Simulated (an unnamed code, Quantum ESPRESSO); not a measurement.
# The work function of Ti(0001), 4 layers, one monolayer of C on hcp sites, level by level, part 4 of 6

Aim: the work function of each face of Ti(0001), 4 layers, one monolayer of C on hcp sites, and how it moves with functional, pseudopotentials and boundary condition.

Quantum ESPRESSO 7.5; plane-wave DFT, PBE, GBRV ultrasoft pseudopotentials; geometry and cross-check by the unnamed code with PAW datasets.

So far. Step 8 (SCF with pw.x: open boundaries by the effective …): The upper level is 6.531 eV against 6.538 eV from the periodic run.

## (9) Ground state: PBE, SPMS norm-conserving

The geometry stays; functional or pseudopotentials change.

Level of this step: plane-wave DFT, PBE, SPMS norm-conserving pseudopotentials (Quantum ESPRESSO 7.5).

File spms-pbe.in:

```
&control
  prefix = 'spms-pbe'
  outdir = './out'
  pseudo_dir = './pseudo'
  calculation = 'scf'
  tprnfor = .true.
/
&system
  ibrav = 0
  nat = 5
  ntyp = 2
  ecutwfc = 60
  ecutrho = 240
  occupations = 'smearing'
  smearing = 'mv'
  degauss = 0.02
  assume_isolated = 'esm'
  esm_bc = 'bc1'
/
&electrons
  conv_thr = 1e-07
  mixing_beta = 0.4
  electron_maxstep = 120
  mixing_mode = 'local-TF'
/
ATOMIC_SPECIES
  Ti  47.8670  22_Ti_12_2.0_2.8_pbe_n_v1.0.upf
  C   12.0110  06_C_4_1.2_1.2_pbe_n_v1.0.upf
CELL_PARAMETERS angstrom
  2.95000000002073 0.00000000000000 0.00000000000000
  1.47500000001037 2.55477494118205 0.00000000000000
  0.00000000000000 0.00000000000000 26.02690000000000
ATOMIC_POSITIONS crystal
  Ti  0.666666666667 0.666666666667 -0.154597634155
  Ti  -0.000000000000 -0.000000000000 -0.064602283155
  Ti  0.666666666667 0.666666666667 0.022580940171
  Ti  -0.000000000000 -0.000000000000 0.123292815694
  C   0.666666666667 0.666666666667 0.154597634155
K_POINTS automatic
  12 12 1 0 0 0
```

Launch:

```sh
$ OMP_NUM_THREADS=1 mpirun -n 4 pw.x -nk 4 -in spms-pbe.in > spms-pbe.out
```

The program printed:

```text
[banner, memory and clock lines left out]
Program PWSCF v.7.5 starts
[citation notice left out]

[...]
Message from routine setup:
[...]
bravais-lattice index     =            0
     lattice parameter (alat)  =       5.5747  a.u.
     unit-cell volume          =    1323.7126 (a.u.)^3
     number of atoms/cell      =            5
     number of atomic types    =            2
     number of electrons       =        52.00
     number of Kohn-Sham states=           31
     kinetic-energy cutoff     =      60.0000  Ry
     charge density cutoff     =     240.0000  Ry
     scf convergence threshold =      1.0E-07
     mixing beta               =       0.4000
     number of iterations used =            8  local-TF  mixing
     Exchange-correlation= PBE
                           (   1   4   3   4   0   0   0)

     Effective Screening Medium Method
     Boundary Conditions: Vacuum-Slab-Vacuum
     total charge in unit cell        =   0.0000
     grid points for fit at edges     =        4

[...]
PseudoPot. # 1 for Ti read from file:
     ./pseudo/22_Ti_12_2.0_2.8_pbe_n_v1.0.upf
     Pseudo is Norm-conserving + core correction, Zval = 12.0
     Generated using ONCVPSP code by D. R. Hamann
     Using radial grid of 1584 points,  6 beta functions with:
                l(1) =   0
                l(2) =   0
                l(3) =   1
                l(4) =   1
                l(5) =   2
                l(6) =   2

     PseudoPot. # 2 for C  read from file:
     ./pseudo/06_C_4_1.2_1.2_pbe_n_v1.0.upf
     Pseudo is Norm-conserving + core correction, Zval =  4.0
     Generated using ONCVPSP code by D. R. Hamann
     Using radial grid of 1246 points,  4 beta functions with:
                l(1) =   0
                l(2) =   0
                l(3) =   1
                l(4) =   1

     atomic species   valence    mass     pseudopotential
     Ti               12.00    47.86700     Ti( 1.00)
     C                 4.00    12.01100     C ( 1.00)

      6 Sym. Ops. (no inversion) found

[...]
number of k points=    19  Marzari-Vanderbilt smearing, width (Ry)=  0.0200
[...]
Dense  grid:    83277 G-vectors     FFT dimensions: (  27,  27, 243)

     Initial potential from superposition of free atoms

     starting charge      51.9936, renormalised to      52.0000

     negative rho (up, down):  2.120E-05 0.000E+00
     Starting wfcs are   44 randomized atomic wfcs

     Self-consistent Calculation

     iteration #  1     ecut=    60.00 Ry     beta= 0.40
     Davidson diagonalization with overlap
     ethr =  1.00E-02,  avg # of iterations =  1.6

     negative rho (up, down):  6.543E-08 0.000E+00

     total energy              =    -480.69582541 Ry
     estimated scf accuracy    <       6.70218942 Ry

     iteration #  2     ecut=    60.00 Ry     beta= 0.40
[...]
negative rho (up, down):  1.939E-05 0.000E+00

[...]
total energy              =    -480.59372848 Ry
     estimated scf accuracy    <       2.14033224 Ry

     iteration #  3     ecut=    60.00 Ry     beta= 0.40
[...]
negative rho (up, down):  1.168E-08 0.000E+00

[...]
total energy              =    -480.71379022 Ry
     estimated scf accuracy    <       0.13590372 Ry

     iteration #  4     ecut=    60.00 Ry     beta= 0.40
[...]
c_bands:  1 eigenvalues not converged
     c_bands:  3 eigenvalues not converged
     c_bands:  3 eigenvalues not converged
[...]
negative rho (up, down):  1.254E-08 0.000E+00

[...]
total energy              =    -481.25709054 Ry
     estimated scf accuracy    <       0.97194120 Ry

     iteration #  5     ecut=    60.00 Ry     beta= 0.40
[...]
c_bands:  2 eigenvalues not converged
[...]
negative rho (up, down):  3.881E-07 0.000E+00

[...]
total energy              =    -481.19125352 Ry
     estimated scf accuracy    <       0.96950881 Ry

     iteration #  6     ecut=    60.00 Ry     beta= 0.40
[...]
negative rho (up, down):  8.259E-07 0.000E+00

[...]
total energy              =    -481.14878259 Ry
     estimated scf accuracy    <       0.79933645 Ry

[...]
iteration # 63     ecut=    60.00 Ry     beta= 0.40
[...]
negative rho (up, down):  2.704E-05 0.000E+00

[...]
total energy              =    -481.08789233 Ry
     estimated scf accuracy    <       0.00000038 Ry

     iteration # 64     ecut=    60.00 Ry     beta= 0.40
[...]
negative rho (up, down):  1.304E-07 0.000E+00

[...]
total energy              =    -481.08790469 Ry
     estimated scf accuracy    <       0.00000121 Ry

     iteration # 65     ecut=    60.00 Ry     beta= 0.40
[...]
negative rho (up, down):  1.153E-07 0.000E+00

[...]
total energy              =    -481.08790483 Ry
     estimated scf accuracy    <       0.00000011 Ry

     iteration # 66     ecut=    60.00 Ry     beta= 0.40
[...]
End of self-consistent calculation

          k = 0.0000 0.0000 0.0000 ( 10297 PWs)   bands (ev):

   -62.4142 -62.2666 -62.1126 -60.8579 -38.8251 -38.6342 -38.3676 -38.3676
   -38.2361 -38.2361 -38.2217 -38.1165 -38.1165 -37.2312 -36.9216 -36.9216
   -15.2029 -11.0228  -9.7631  -8.5098  -8.0903  -6.9005  -6.9005  -5.8917
    -5.5008  -4.9474  -4.6873  -4.6812  -4.6591  -4.6519  -4.6257

          k = 0.0000 0.0962 0.0000 ( 10302 PWs)   bands (ev):

   -62.4095 -62.2615 -62.1089 -60.8523 -38.8161 -38.6317 -38.3992 -38.3748
   -38.2799 -38.2440 -38.2079 -38.1438 -38.1222 -37.2261 -36.9628 -36.9310
   -15.0834 -10.8392  -9.5999  -8.3675  -7.9772  -7.0713  -6.8101  -5.8679
    -5.4757  -5.1949  -4.8836  -4.7133  -4.6001  -4.5758  -4.5508

[...]
the Fermi energy is    -5.4395 ev

!    total energy              =    -481.08790445 Ry
     estimated scf accuracy    <       0.00000010 Ry
     smearing contrib. (-TS)   =      -0.00218309 Ry
     internal energy E=F+TS    =    -481.08572136 Ry

     The total energy is F=E-TS. E is the sum of the following terms:
     one-electron contribution =    7740.62554494 Ry
     hartree contribution      =   -3887.19884514 Ry
     xc contribution           =     -72.45991535 Ry
     ewald contribution        =   -4262.05250580 Ry

     convergence has been achieved in  66 iterations

     Forces acting on atoms (cartesian axes, Ry/au):

     atom    1 type  1   force =     0.00000000    0.00000000    0.01651446
     atom    2 type  1   force =     0.00000000    0.00000000   -0.01587639
     atom    3 type  1   force =    -0.00000000   -0.00000000   -0.00013024
     atom    4 type  1   force =     0.00000000    0.00000000    0.00080765
     atom    5 type  2   force =     0.00000000    0.00000000   -0.00108338

     Total force =     0.022948     Total SCF correction =     0.001718

[...]
```

This step gave:

```
free energy                                                    : -6545.5344 eV
Fermi energy                                                   : -5.439 eV
vacuum line at the lower end of the cell, over the Fermi level : 4.359 eV
vacuum line at the upper end of the cell, over the Fermi level : 6.520 eV
```

The potential energy, planar mean oscillates, so the rows of the table below give means over windows of 1 Å about each position, cut where the curve ends. Its maxima inside the range that stand out by 2 % of the span (Å: eV): -2.9: -0.220, -0.5: -0.727, 1.9: 0.889. Its minima: -4.1: -18.6, -1.7: -18.4, 0.6: -18.4, 3.2: -18.0.

Electrostatic potential energy of an electron; zero at the Fermi level. Table of potential energy, planar mean by z; means over each step:

| z (Å) | potential energy, planar mean (eV) |
| --- | --- |
| -12 | 4.36 |
| -11 | 4.36 |
| -10 | 4.36 |
| -9 | 4.36 |
| -8 | 4.35 |
| -7 | 4.27 |
| -6 | 3.54 |
| -5 | -1.95 |
| -4 | -15.0 |
| -3 | -2.21 |
| -2 | -12.3 |
| -1 | -6.36 |
| 0 | -7.95 |
| 1 | -11.0 |
| 2 | -0.331 |
| 3 | -13.3 |
| 4 | -9.59 |
| 5 | 4.41 |
| 6 | 6.43 |
| 7 | 6.52 |
| 8 | 6.52 |
| 9 | 6.52 |
| 10 | 6.52 |
| 11 | 6.52 |
| 12 | 6.52 |

The upper face goes from 6.531 eV (PBE, GBRV) to 6.520 eV, a change of -0.011 eV, a small one, from the pseudopotentials and their cutoffs.

## (10) SCF with pw.x: revPBE, GBRV ultrasoft

Level of this step: plane-wave DFT, revPBE, GBRV ultrasoft pseudopotentials made under PBE (Quantum ESPRESSO 7.5). input_dft overrides the functional of the files.

gbrv-revpbe.in, as its differences from the input of step 9:

```diff
@@ -1,3 +1,3 @@
 &control
-  prefix = 'spms-pbe'
+  prefix = 'gbrv-revpbe'
   outdir = './out'
@@ -11,4 +11,5 @@
   ntyp = 2
-  ecutwfc = 60
-  ecutrho = 240
+  ecutwfc = 40
+  ecutrho = 200
+  input_dft = 'revpbe'
   occupations = 'smearing'
@@ -26,4 +27,4 @@
 ATOMIC_SPECIES
-  Ti  47.8670  22_Ti_12_2.0_2.8_pbe_n_v1.0.upf
-  C   12.0110  06_C_4_1.2_1.2_pbe_n_v1.0.upf
+  Ti  47.8670  ti_pbe_v1.4.uspp.F.UPF
+  C   12.0110  c_pbe_v1.2.uspp.F.UPF
 CELL_PARAMETERS angstrom
```

Launch:

```sh
$ OMP_NUM_THREADS=1 mpirun -n 4 pw.x -nk 4 -in gbrv-revpbe.in > gbrv-revpbe.out
```

The program printed:

```text
[banner, memory and clock lines left out]
Program PWSCF v.7.5 starts
[citation notice left out]

[...]
Message from routine setup:
[...]
bravais-lattice index     =            0
     lattice parameter (alat)  =       5.5747  a.u.
     unit-cell volume          =    1323.7126 (a.u.)^3
     number of atoms/cell      =            5
     number of atomic types    =            2
     number of electrons       =        52.00
     number of Kohn-Sham states=           31
     kinetic-energy cutoff     =      40.0000  Ry
     charge density cutoff     =     200.0000  Ry
     scf convergence threshold =      1.0E-07
     mixing beta               =       0.4000
     number of iterations used =            8  local-TF  mixing
     Exchange-correlation= REVPBE
                           (   1   4   4   4   0   0   0)

     Effective Screening Medium Method
     Boundary Conditions: Vacuum-Slab-Vacuum
     total charge in unit cell        =   0.0000
     grid points for fit at edges     =        4

[...]
PseudoPot. # 1 for Ti read from file:
     ./pseudo/ti_pbe_v1.4.uspp.F.UPF
     Pseudo is Ultrasoft + core correction, Zval = 12.0
     Generated by new atomic code, or converted to UPF format
     Using radial grid of  851 points,  6 beta functions with:
                l(1) =   0
                l(2) =   0
                l(3) =   1
                l(4) =   1
                l(5) =   2
                l(6) =   2
     Q(r) pseudized with  6 coefficients,  rinner =    1.000   1.000   1.000
                                                       1.000   1.000

     PseudoPot. # 2 for C  read from file:
     ./pseudo/c_pbe_v1.2.uspp.F.UPF
     Pseudo is Ultrasoft + core correction, Zval =  4.0
     Generated by new atomic code, or converted to UPF format
     Using radial grid of  721 points,  4 beta functions with:
                l(1) =   0
                l(2) =   0
                l(3) =   1
                l(4) =   1
     Q(r) pseudized with  8 coefficients,  rinner =    1.100   1.100   1.100

     atomic species   valence    mass     pseudopotential
     Ti               12.00    47.86700     Ti( 1.00)
     C                 4.00    12.01100     C ( 1.00)

      6 Sym. Ops. (no inversion) found

[...]
number of k points=    19  Marzari-Vanderbilt smearing, width (Ry)=  0.0200
[...]
Dense  grid:    63437 G-vectors     FFT dimensions: (  25,  25, 225)

     Smooth grid:    45343 G-vectors     FFT dimensions: (  24,  24, 200)

     Check: negative core charge=   -0.000003

     Initial potential from superposition of free atoms

     starting charge      47.9998, renormalised to      52.0000

     negative rho (up, down):  1.188E-02 0.000E+00
     Starting wfcs are   44 randomized atomic wfcs

     Self-consistent Calculation

     iteration #  1     ecut=    40.00 Ry     beta= 0.40
     Davidson diagonalization with overlap
     c_bands:  2 eigenvalues not converged
     c_bands:  2 eigenvalues not converged
     c_bands:  2 eigenvalues not converged
     ethr =  1.00E-02,  avg # of iterations = 16.5

     negative rho (up, down):  5.058E-02 0.000E+00

     total energy              =    -493.88347105 Ry
     estimated scf accuracy    <     403.72673276 Ry

     iteration #  2     ecut=    40.00 Ry     beta= 0.40
[...]
negative rho (up, down):  1.388E-01 0.000E+00

[...]
total energy              =    -480.20831001 Ry
     estimated scf accuracy    <     293.87734459 Ry

     iteration #  3     ecut=    40.00 Ry     beta= 0.40
[...]
c_bands:  5 eigenvalues not converged
     c_bands:  4 eigenvalues not converged
     c_bands:  3 eigenvalues not converged
     c_bands:  2 eigenvalues not converged
[...]
negative rho (up, down):  1.071E-01 0.000E+00

[...]
total energy              =    -484.23571408 Ry
     estimated scf accuracy    <      59.32968573 Ry

     iteration #  4     ecut=    40.00 Ry     beta= 0.40
[...]
c_bands:  2 eigenvalues not converged
[...]
negative rho (up, down):  7.832E-02 0.000E+00

[...]
total energy              =    -486.00958575 Ry
     estimated scf accuracy    <      10.45759309 Ry

     iteration #  5     ecut=    40.00 Ry     beta= 0.40
[...]
negative rho (up, down):  5.846E-02 0.000E+00

[...]
total energy              =    -487.22902351 Ry
     estimated scf accuracy    <       2.53943587 Ry

     iteration #  6     ecut=    40.00 Ry     beta= 0.40
[...]
c_bands:  1 eigenvalues not converged
     c_bands:  1 eigenvalues not converged
[...]
negative rho (up, down):  4.508E-02 0.000E+00

[...]
total energy              =    -487.95074654 Ry
     estimated scf accuracy    <       9.24658304 Ry

[...]
iteration # 69     ecut=    40.00 Ry     beta= 0.40
[...]
c_bands:  1 eigenvalues not converged
[...]
negative rho (up, down):  7.256E-03 0.000E+00

[...]
total energy              =    -488.39771249 Ry
     estimated scf accuracy    <       0.00000030 Ry

     iteration # 70     ecut=    40.00 Ry     beta= 0.40
[...]
c_bands:  1 eigenvalues not converged
[...]
negative rho (up, down):  7.251E-03 0.000E+00

[...]
total energy              =    -488.39769998 Ry
     estimated scf accuracy    <       0.00000018 Ry

     iteration # 71     ecut=    40.00 Ry     beta= 0.40
[...]
negative rho (up, down):  7.252E-03 0.000E+00

[...]
total energy              =    -488.39769846 Ry
     estimated scf accuracy    <       0.00000023 Ry

     iteration # 72     ecut=    40.00 Ry     beta= 0.40
[...]
negative rho (up, down):  7.260E-03 0.000E+00

[...]
End of self-consistent calculation

          k = 0.0000 0.0000 0.0000 (  5715 PWs)   bands (ev):

   -62.3766 -62.2360 -62.0838 -60.8147 -38.7916 -38.6005 -38.3289 -38.3289
   -38.2011 -38.2011 -38.1898 -38.0823 -38.0823 -37.1958 -36.8856 -36.8856
   -15.1351 -10.9550  -9.6962  -8.4405  -8.0104  -6.8435  -6.8435  -5.8260
    -5.4299  -4.8964  -4.6238  -4.6232  -4.5949  -4.5936  -4.5634

          k = 0.0000 0.0962 0.0000 (  5701 PWs)   bands (ev):

   -62.3719 -62.2310 -62.0801 -60.8092 -38.7826 -38.5979 -38.3604 -38.3361
   -38.2452 -38.2089 -38.1753 -38.1095 -38.0880 -37.1907 -36.9265 -36.8950
   -15.0153 -10.7714  -9.5332  -8.2987  -7.8986  -7.0115  -6.7536  -5.8027
    -5.4045  -5.1401  -4.8199  -4.6529  -4.5371  -4.5125  -4.4861

[...]
the Fermi energy is    -5.3762 ev

!    total energy              =    -488.39768006 Ry
     estimated scf accuracy    <       0.00000001 Ry
     smearing contrib. (-TS)   =      -0.00224534 Ry
     internal energy E=F+TS    =    -488.39543472 Ry

     The total energy is F=E-TS. E is the sum of the following terms:
     one-electron contribution =    7731.05790612 Ry
     hartree contribution      =   -3881.50258952 Ry
     xc contribution           =     -75.89824552 Ry
     ewald contribution        =   -4262.05250580 Ry

     convergence has been achieved in  72 iterations

     negative rho (up, down):  7.260E-03 0.000E+00

     Forces acting on atoms (cartesian axes, Ry/au):

     atom    1 type  1   force =     0.00000000    0.00000000    0.01255517
     atom    2 type  1   force =     0.00000000    0.00000000   -0.01586353
     atom    3 type  1   force =     0.00000000    0.00000000    0.00069945
     atom    4 type  1   force =     0.00000000    0.00000000    0.00221485
     atom    5 type  2   force =     0.00000000    0.00000000    0.00051701

     Total force =     0.020370     Total SCF correction =     0.000713

[...]
```

This step gave:

```
free energy                                                    : -6644.9890 eV
Fermi energy                                                   : -5.376 eV
vacuum line at the lower end of the cell, over the Fermi level : 4.303 eV
vacuum line at the upper end of the cell, over the Fermi level : 6.450 eV
```

The potential energy, planar mean oscillates, so the rows of the table below give means over windows of 1 Å about each position, cut where the curve ends. Its maxima inside the range that stand out by 2 % of the span (Å: eV): -2.9: -0.283, -0.6: -0.796, 1.9: 0.792. Its minima: -4.0: -19.6, -1.7: -19.3, 0.6: -19.5, 3.2: -19.0.

Electrostatic potential energy of an electron; zero at the Fermi level. The potential energy, planar mean by z; means over each step:

| z (Å) | potential energy, planar mean (eV) |
| --- | --- |
| -12 | 4.30 |
| -11 | 4.30 |
| -10 | 4.30 |
| -9 | 4.30 |
| -8 | 4.29 |
| -7 | 4.19 |
| -6 | 3.44 |
| -5 | -2.24 |
| -4 | -15.9 |
| -3 | -2.46 |
| -2 | -13.1 |
| -1 | -6.89 |
| 0 | -8.56 |
| 1 | -11.7 |
| 2 | -0.446 |
| 3 | -14.2 |
| 4 | -10.5 |
| 5 | 4.35 |
| 6 | 6.36 |
| 7 | 6.45 |
| 8 | 6.45 |
| 9 | 6.45 |
| 10 | 6.45 |
| 11 | 6.45 |
| 12 | 6.45 |

The upper face goes from 6.531 eV (PBE, GBRV) to 6.450 eV, a change of -0.081 eV.

(Continued in part 5 of 6.)

[Logs are printed without paths, hosts, clocks, repeated set-up lines and the standing remarks that a program may print on its own settings, such as how far it seeks lower states.]

[Hosts, paths, dates, database ids (printed as entryN), source tags and the programs' standing remarks are cut or masked in the printed files.]

[Maps of the electrostatic potential energy from the unnamed code leave out the sawtooth potential of an applied field or a dipole correction, so their vacuum need not be flat; planar profiles and work functions include it.]
